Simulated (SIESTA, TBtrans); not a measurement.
**Green-function transport: 13 atomic layers of ZnS(001), S-terminated, between Pd(100) leads (relaxed at zero bias, lead layers held)**

Which level of theory is enough for the transmission of 13 atomic layers of ZnS(001), S-terminated, between Pd(100) leads (relaxed at zero bias, lead layers held)? The current runs along the third cell vector; the first and last atoms are layers of the leads.

Program: SIESTA 5.4.2 and TBtrans 5.4.2. Level of theory: PBE, numerical atomic orbitals (DZP), PseudoDojo norm-conserving files converted to PSML; other levels are named step by step, in the first sound run; inputs show where later runs differ. Results are calculated unless marked as measured.

In doubt: a PseudoDojo file used here is known to give poor structures and forces, which bears on pressures, cells, forces and phonons.

### Step 1. Set-up

The cell holds 39 atoms: 26 Pd, 7 S and 6 Zn. Cell: a = 3.940 Å, b = 3.940 Å, c = 42.804 Å, α = 90.0°, β = 90.0°, γ = 90.0°. Regions: left electrode layer, 8 atoms (8 Pd); scattering region, 23 atoms (10 Pd, 7 S and 6 Zn); right electrode layer, 8 atoms (8 Pd). The structure's axis is c.

### Step 2. Relaxation with the leads held

Contact distances set the coupling to the leads, so they are relaxed before any transport step; the lead layers are held so that they stay copies of the electrode cell.

Contents of RELAX.fdf:

```
SystemLabel RELAX
NumberOfAtoms 39
NumberOfSpecies 3
%block ChemicalSpeciesLabel
  1 46 Pd
  2 16 S
  3 30 Zn
%endblock ChemicalSpeciesLabel
LatticeConstant 1.0 Ang
%block LatticeVectors
  3.940000 0.000000 0.000000
  0.000000 3.940000 0.000000
  0.000000 0.000000 42.803525
%endblock LatticeVectors
AtomicCoordinatesFormat Ang
%block AtomicCoordinatesAndAtomicSpecies
  0.000000 0.000000 0.985000 1
  1.970000 1.970000 0.985000 1
  1.970000 0.000000 2.955000 1
  0.000000 1.970000 2.955000 1
  0.000000 0.000000 4.925000 1
  1.970000 1.970000 4.925000 1
  1.970000 0.000000 6.895000 1
  0.000000 1.970000 6.895000 1
  0.000000 0.000000 8.865000 1
  1.970000 1.970000 8.865000 1
  1.970000 0.000000 10.835000 1
  0.000000 1.970000 10.835000 1
  0.000000 0.000000 12.406464 2
  1.970000 0.000000 13.741514 3
  1.970000 1.970000 15.076564 2
  0.000000 1.970000 16.411613 3
  0.000000 0.000000 17.746663 2
  1.970000 0.000000 19.081713 3
  1.970000 1.970000 20.416762 2
  0.000000 1.970000 21.751812 3
  0.000000 0.000000 23.086862 2
  1.970000 0.000000 24.421911 3
  1.970000 1.970000 25.756961 2
  0.000000 1.970000 27.092011 3
  0.000000 0.000000 28.427060 2
  1.970000 0.000000 29.998525 1
  0.000000 1.970000 29.998525 1
  0.000000 0.000000 31.968525 1
  1.970000 1.970000 31.968525 1
  1.970000 0.000000 33.938525 1
  0.000000 1.970000 33.938525 1
  0.000000 0.000000 35.908525 1
  1.970000 1.970000 35.908525 1
  1.970000 0.000000 37.878525 1
  0.000000 1.970000 37.878525 1
  0.000000 0.000000 39.848525 1
  1.970000 1.970000 39.848525 1
  1.970000 0.000000 41.818525 1
  0.000000 1.970000 41.818525 1
%endblock AtomicCoordinatesAndAtomicSpecies
XC.Functional GGA
XC.Authors PBE
PAO.BasisSize DZP
PAO.EnergyShift 0.01 Ry
PAO.SplitNorm 0.15
Mesh.Cutoff 200 Ry
ElectronicTemperature 1200 K
Spin non-polarized
MaxSCFIterations 100
SCF.MustConverge false
SCF.DM.Tolerance 0.001
SCF.H.Tolerance 0.01 eV
SCF.Mixer.Method Pulay
SCF.Mixer.Weight 0.1
SCF.Mixer.History 8
WriteMullikenPop 1
%block kgrid.MonkhorstPack
  4 0 0 0.0
  0 4 0 0.0
  0 0 1 0.0
%endblock kgrid.MonkhorstPack
Diag.ParallelOverK true
MD.TypeOfRun Broyden
MD.Steps 14
MD.MaxForceTol 0.1 eV/Ang
MD.MaxDispl 0.15 Ang
Geometry.Must.Converge false
WriteForces true
WriteMDXmol true
%block Geometry.Constraints
  atom [1 -- 8]
  atom [32 -- 39]
%endblock Geometry.Constraints
```

Started as:

```bash
$ OMP_NUM_THREADS=1 mpirun -n 4 siesta RELAX.fdf > relax.out
```

What it wrote:

```text
[set-up: chosen lines alone; mixer, timer, moment and ruler lines and repeats of a warning are left out throughout]
                           *  WELCOME TO SIESTA  *
reinit: Reading from file RELAX.fdf
reinit: System Label: RELAX
Semicore shell(s) with  8 electrons included in the valence for Pd
Semicore shell(s) with  8 electrons included in the valence for Zn
%block PAO.Basis                 # Define Basis set
# WARNING: This information might be incomplete!
Pd                    5                    # Species label, number of l-shells
 n=4   0   1                         # n, l, Nzeta
   2.568
   1.000
 n=5   0   2                         # n, l, Nzeta
   7.504      5.540
   1.000      1.000
 n=4   1   1                         # n, l, Nzeta
   2.914
   1.000
 n=5   1   1                         # n, l, Nzeta
   7.504
   1.000
 n=4   2   2                         # n, l, Nzeta
   4.908      3.224
   1.000      1.000
S                     2                    # Species label, number of l-shells
 n=3   0   2                         # n, l, Nzeta
   4.449      3.085
   1.000      1.000
 n=3   1   2 P   1                   # n, l, Nzeta, Polarization, NzetaPol
   5.501      3.851
   1.000      1.000
Zn                    5                    # Species label, number of l-shells
 n=3   0   1                         # n, l, Nzeta
   2.063
   1.000
 n=4   0   2                         # n, l, Nzeta
   5.524      3.917
   1.000      1.000
 n=3   1   1                         # n, l, Nzeta
   2.281
   1.000
 n=4   1   1                         # n, l, Nzeta
   5.524
   1.000
 n=3   2   2                         # n, l, Nzeta
   3.525      2.132
   1.000      1.000
%endblock PAO.Basis
siesta: System type = bulk
initatomlists: Number of atoms, orbitals, and projectors:     39   699   702
redata: Spin configuration                          = none
redata: Mesh Cutoff                                 =   200.0000 Ry
redata: Max. number of SCF Iter                     =      100
Total number of electrons:   630.000000
siesta: k-grid: Number of k-points = 11
  [ 1 -- 8 ]
  [ 32 -- 39 ]
                        Begin Broyden opt. move =      0
Attempting to read DM from file... Failed...
InitMesh: MESH = 36 x 36 x 384 = 497664
InitMesh: Mesh cutoff (required, used) =   200.000   222.436 Ry
[...]
iscf     Eharris(eV)        E_KS(eV)     FreeEng(eV)     dDmax    Ef(eV) dHmax(eV)
   scf:    1   -45732.190339  -103338.441152  -103340.307981  1.197902 -1.156927**********
   scf:    2  6567158.257921  1951949.530008  1951949.311878605.541715 18.085301**********
   scf:    3  -431198.389727    29832.554566    29831.809908605.112671  3.200794**********
   scf:    4    15030.430070   -36701.916337   -36703.163118 49.988843 -0.339408**********
   scf:    5  -153235.644411  -107552.666733  -107554.003456  1.846683 -1.622390**********
   scf:    6  -113010.891621  -128756.392688  -128757.356054  6.710674 -3.618293428.225916
   scf:    7  -124581.023402  -129084.465832  -129085.467975  0.623051 -3.671150381.154277
   scf:    8  -126951.701478  -128803.782833  -128804.993459  0.555219 -4.218456414.473966
   scf:    9  -131212.004036  -130138.026317  -130139.368494  0.276951 -4.275977332.509880
   scf:   10  -132050.882703  -131340.447070  -131341.838176  0.372262 -4.355559202.058967
   scf:   11  -132261.624147  -131998.256504  -131999.844157  0.145082 -4.359336 59.468388
   scf:   12  -131971.712729  -132009.687372  -132011.287858  0.099593 -4.279113 43.164416
[... 109 or more further cycles, with the geometry moves between them ...]
   scf:   10  -132056.489419  -132056.483180  -132058.095748  0.001103 -4.116418  0.701376
   scf:   11  -132056.433350  -132056.472265  -132058.087371  0.004365 -4.094576  1.024702
   scf:   12  -132056.492364  -132056.490317  -132058.104580  0.002203 -4.096168  0.278965
   scf:   13  -132056.450097  -132056.479997  -132058.095271  0.001791 -4.089678  0.747923
   scf:   14  -132056.485316  -132056.489811  -132058.104939  0.001562 -4.090923  0.196241
   scf:   15  -132056.486300  -132056.490271  -132058.105182  0.000771 -4.091628  0.266921
   scf:   16  -132056.492239  -132056.492000  -132058.106772  0.000522 -4.091758  0.059610
   scf:   17  -132056.491884  -132056.492033  -132058.106681  0.000248 -4.091645  0.095247
   scf:   18  -132056.491856  -132056.492090  -132058.106772  0.000225 -4.091108  0.066784
   scf:   19  -132056.492104  -132056.492148  -132058.106867  0.000116 -4.090792  0.015522
   scf:   20  -132056.492210  -132056.492190  -132058.106870  0.000097 -4.090747  0.022149
   scf:   21  -132056.492249  -132056.492224  -132058.106883  0.000164 -4.090472  0.004923
SCF Convergence by DM+H criterion
max |DM_out - DM_in|         :     0.0001636878
max |H_out - H_in|      (eV) :     0.0049227836
SCF cycle converged after 21 iterations
[...]
siesta: E_KS(eV) =          -132056.4922
[...]
Max    0.094800    constrained
[...]
outcoor: Relaxed atomic coordinates (Ang):
[...]
siesta: Final energy (eV):
siesta:  Band Struct. =  -20627.364941
siesta:       Kinetic =   47996.075359
siesta:       Hartree =  198474.771364
siesta:         Edftu =       0.000000
siesta:       Eso     =       0.000000
siesta:    Ext. field =       0.000000
siesta:         Exch. =  -18145.139908
siesta:         Corr. =   -1094.212085
siesta:     Bulk bias =       0.000000
siesta:   Exch.-corr. =  -19239.351993
siesta:  Ion-electron = -448481.132694
siesta:       Ion-ion =   89193.145741
siesta:       Ekinion =       0.000000
siesta: D3 dispersion =       0.000000
siesta:         Total = -132056.492224
siesta:         Fermi =      -4.090472
[...]
WARNING: BASIS_ENTHALPY and BASIS_HARRIS_ENTHALPY files are deprecated. They will be removed in future releases.
[...]
Job completed
Job completed
```

The job ended after 19 min (4 MPI ranks of Intel Xeon Platinum 8259CL at 2.50GHz (Skylake/Cascade Lake), shared host; peak memory 1.4 GiB).

The steps of the relaxation:

```tsv
step	energy less that of the first step (eV)
1	0.0000
2	-0.0430
3	-0.1324
4	-0.1384
```

The atoms that moved most (Å):

```tsv
atom	dx	dy	dz	length
Pd12	0.000	0.000	0.103	0.103
Pd26	0.000	0.000	-0.103	0.103
Pd10	0.000	0.000	-0.036	0.036
Pd29	0.000	0.000	0.034	0.034
S25	0.000	0.000	0.032	0.032
S13	0.000	0.000	-0.032	0.032
Pd11	0.000	0.000	-0.031	0.031
Pd27	0.000	0.000	0.031	0.031
```

Final coordinates:

```xyz
39
Lattice="3.9400 0.0000 0.0000 0.0000 3.9400 0.0000 0.0000 0.0000 42.8035" Properties=species:S:1:pos:R:3 pbc="T T T"
Pd    0.0000    0.0000    0.9850
Pd    1.9700    1.9700    0.9850
Pd    1.9700    0.0000    2.9550
Pd    0.0000    1.9700    2.9550
Pd    0.0000    0.0000    4.9250
Pd    1.9700    1.9700    4.9250
Pd    1.9700    0.0000    6.8950
Pd    0.0000    1.9700    6.8950
Pd    0.0000    0.0000    8.8941
Pd    1.9700    1.9700    8.8293
Pd    1.9700    0.0000   10.8037
Pd    0.0000    1.9700   10.9384
S     0.0000    0.0000   12.3748
Zn    1.9700    0.0000   13.7601
S     1.9700    1.9700   15.0855
Zn    0.0000    1.9700   16.4170
S     0.0000    0.0000   17.7484
Zn    1.9700    0.0000   19.0825
S     1.9700    1.9700   20.4172
Zn    0.0000    1.9700   21.7512
S     0.0000    0.0000   23.0858
Zn    1.9700    0.0000   24.4168
S     1.9700    1.9700   25.7483
Zn    0.0000    1.9700   27.0766
S     0.0000    0.0000   28.4592
Pd    1.9700    0.0000   29.8956
Pd    0.0000    1.9700   30.0291
Pd    0.0000    0.0000   31.9404
Pd    1.9700    1.9700   32.0028
Pd    1.9700    0.0000   33.9440
Pd    0.0000    1.9700   33.9390
Pd    0.0000    0.0000   35.9085
Pd    1.9700    1.9700   35.9085
Pd    1.9700    0.0000   37.8785
Pd    0.0000    1.9700   37.8785
Pd    0.0000    0.0000   39.8485
Pd    1.9700    1.9700   39.8485
Pd    1.9700    0.0000   41.8185
Pd    0.0000    1.9700   41.8185
```

Numbers from this step:

* free energy: -132058.1069 eV
* Fermi energy: -4.090 eV
* orbitals: 699
* largest force component on a free atom: 0.0948 eV/Å
* geometry steps: 5

The path lists 4 of the run's 5 geometries; the energy of the last one is missing from the table. From the first geometry to the last the energy changes by -0.149 eV.

### Step 3. The electrode

This step: PBE, numerical atomic orbitals (DZP), PseudoDojo norm-conserving files converted to PSML; periodic bulk run (SIESTA 5.4.2).

System of this step: principal layer of the lead. The cell holds 8 atoms: 8 Pd. Cell: a = 3.940 Å, b = 3.940 Å, c = 7.880 Å, α = 90.0°, β = 90.0°, γ = 90.0°. The structure's axis is c.

First the electrode alone: a periodic run of one principal layer, saved for the self-energies. Its Fermi level is the reference for all that follows.

Contents of ELEC.fdf:

```
SystemLabel ELEC
NumberOfAtoms 8
NumberOfSpecies 3
%block ChemicalSpeciesLabel
  1 46 Pd
  2 16 S
  3 30 Zn
%endblock ChemicalSpeciesLabel
LatticeConstant 1.0 Ang
%block LatticeVectors
  3.940000 0.000000 0.000000
  0.000000 3.940000 0.000000
  0.000000 0.000000 7.880000
%endblock LatticeVectors
AtomicCoordinatesFormat Ang
%block AtomicCoordinatesAndAtomicSpecies
  0.000000 0.000000 0.985000 1
  1.970000 1.970000 0.985000 1
  1.970000 0.000000 2.955000 1
  0.000000 1.970000 2.955000 1
  0.000000 0.000000 4.925000 1
  1.970000 1.970000 4.925000 1
  1.970000 0.000000 6.895000 1
  0.000000 1.970000 6.895000 1
%endblock AtomicCoordinatesAndAtomicSpecies
XC.Functional GGA
XC.Authors PBE
PAO.BasisSize DZP
PAO.EnergyShift 0.01 Ry
PAO.SplitNorm 0.15
Mesh.Cutoff 300 Ry
ElectronicTemperature 300 K
Spin non-polarized
MaxSCFIterations 200
SCF.MustConverge true
SCF.DM.Tolerance 0.0001
SCF.H.Tolerance 0.001 eV
SCF.Mixer.Method Pulay
SCF.Mixer.Weight 0.05
SCF.Mixer.History 10
WriteMullikenPop 1
%block kgrid.MonkhorstPack
  8 0 0 0.0
  0 8 0 0.0
  0 0 12 0.0
%endblock kgrid.MonkhorstPack
Diag.ParallelOverK true
TS.HS.Save true
TS.DE.Save true
```

Started as:

```bash
$ OMP_NUM_THREADS=1 mpirun -n 4 siesta ELEC.fdf > periodic.lead.out
```

What it wrote:

```text
[set-up: chosen lines alone; mixer, timer, moment and ruler lines and repeats of a warning are left out throughout]
                           *  WELCOME TO SIESTA  *
reinit: Reading from file ELEC.fdf
reinit: System Label: ELEC
Semicore shell(s) with  8 electrons included in the valence for Pd
Semicore shell(s) with  8 electrons included in the valence for Zn
%block PAO.Basis                 # Define Basis set
# WARNING: This information might be incomplete!
Pd                    5                    # Species label, number of l-shells
 n=4   0   1                         # n, l, Nzeta
   2.568
   1.000
 n=5   0   2                         # n, l, Nzeta
   7.504      5.540
   1.000      1.000
 n=4   1   1                         # n, l, Nzeta
   2.914
   1.000
 n=5   1   1                         # n, l, Nzeta
   7.504
   1.000
 n=4   2   2                         # n, l, Nzeta
   4.908      3.224
   1.000      1.000
S                     2                    # Species label, number of l-shells
 n=3   0   2                         # n, l, Nzeta
   4.449      3.085
   1.000      1.000
 n=3   1   2 P   1                   # n, l, Nzeta, Polarization, NzetaPol
   5.501      3.851
   1.000      1.000
Zn                    5                    # Species label, number of l-shells
 n=3   0   1                         # n, l, Nzeta
   2.063
   1.000
 n=4   0   2                         # n, l, Nzeta
   5.524      3.917
   1.000      1.000
 n=3   1   1                         # n, l, Nzeta
   2.281
   1.000
 n=4   1   1                         # n, l, Nzeta
   5.524
   1.000
 n=3   2   2                         # n, l, Nzeta
   3.525      2.132
   1.000      1.000
%endblock PAO.Basis
siesta: System type = bulk
initatomlists: Number of atoms, orbitals, and projectors:      8   152   144
redata: Spin configuration                          = none
redata: Mesh Cutoff                                 =   300.0000 Ry
redata: Max. number of SCF Iter                     =      200
Total number of electrons:   144.000000
siesta: k-grid: Number of k-points = 424
Attempting to read DM from file... Failed...
InitMesh: MESH = 48 x 48 x 90 = 207360
InitMesh: Mesh cutoff (required, used) =   300.000   360.524 Ry
[...]
iscf     Eharris(eV)        E_KS(eV)     FreeEng(eV)     dDmax    Ef(eV) dHmax(eV)
   scf:    1   -29450.066745   -29485.292288   -29485.331885  0.466571 -4.824968  2.659064
   scf:    2   -29486.029107   -29485.668581   -29485.708199  0.018758 -4.911695  2.321378
   scf:    3   -29487.309479   -29486.851104   -29486.894308  0.125806 -5.512921  0.027051
   scf:    4   -29486.844147   -29486.848241   -29486.892102  0.005801 -5.543916  0.088212
   scf:    5   -29486.850481   -29486.850116   -29486.894755  0.006351 -5.534620  0.002425
   scf:    6   -29486.848280   -29486.849372   -29486.894193  0.002843 -5.549142  0.050518
   scf:    7   -29486.850559   -29486.850156   -29486.894754  0.002949 -5.534422  0.003205
   scf:    8   -29486.850126   -29486.850141   -29486.894756  0.000171 -5.535404  0.000373
mix: Pulay -- inversion failed, > SVD [rank/size] 4 / 7
   scf:    9   -29486.850151   -29486.850146   -29486.894756  0.000036 -5.535517  0.000169
SCF Convergence by DM+H criterion
max |DM_out - DM_in|         :     0.0000364097
max |H_out - H_in|      (eV) :     0.0001686505
SCF cycle converged after 9 iterations
[...]
siesta: E_KS(eV) =           -29486.8501
[...]
Max    0.006461    constrained
[...]
siesta: Final energy (eV):
siesta:  Band Struct. =   -4726.572083
siesta:       Kinetic =    9874.526494
siesta:       Hartree =    5747.681125
siesta:         Edftu =       0.000000
siesta:       Eso     =       0.000000
siesta:    Ext. field =       0.000000
siesta:         Exch. =   -4340.853570
siesta:         Corr. =    -261.008607
siesta:     Bulk bias =       0.000000
siesta:   Exch.-corr. =   -4601.862176
siesta:  Ion-electron =  -22291.705190
siesta:       Ion-ion =  -18215.490399
siesta:       Ekinion =       0.000000
siesta: D3 dispersion =       0.000000
siesta:         Total =  -29486.850146
siesta:         Fermi =      -5.535517
[...]
WARNING: BASIS_ENTHALPY and BASIS_HARRIS_ENTHALPY files are deprecated. They will be removed in future releases.
[...]
Mulliken Atomic Populations:
Atom #   charge [q] valence [e]  Species
     1     0.000000   18.000000  Pd
     2     0.000000   18.000000  Pd
     3     0.000000   18.000000  Pd
     4     0.000000   18.000000  Pd
     5    -0.000000   18.000000  Pd
     6    -0.000000   18.000000  Pd
     7    -0.000000   18.000000  Pd
     8    -0.000000   18.000000  Pd
--------------------
 Total    -0.000000
[...]
Job completed
Job completed
```

The job ended after 55 s (4 MPI ranks; peak memory 0.92 GiB).

Numbers from this step:

| Property | Result |
| --- | --- |
| free energy | -29486.8948 eV |
| Fermi energy | -5.536 eV |
| orbitals | 152 |
| largest coupling past the next principal layer | 0 eV |

SIESTA lists orbital radii in bohr. The longest on the lead's atoms, 7.50 bohr, is 3.97 Å, so two such orbitals overlap up to 7.94 Å; the nearest atoms of layers two apart are 10.05 Å apart. The projectors of the pseudopotentials let the Hamiltonian reach a little farther than the overlap.

A principal layer may touch only the next one. The stored Hamiltonian has no element past the next layer.

[end of part 1 of 3]

[Logs are printed without paths, hosts, clocks, repeated set-up lines and the standing remarks that a program may print on its own settings, such as how far it seeks lower states.]

[Hosts, paths, dates, database ids (printed as entryN), source tags and the programs' standing remarks are cut or masked in the printed files.]

[The hand estimate by Mott's formula is printed only where it lies within 25 % of the full integral.]
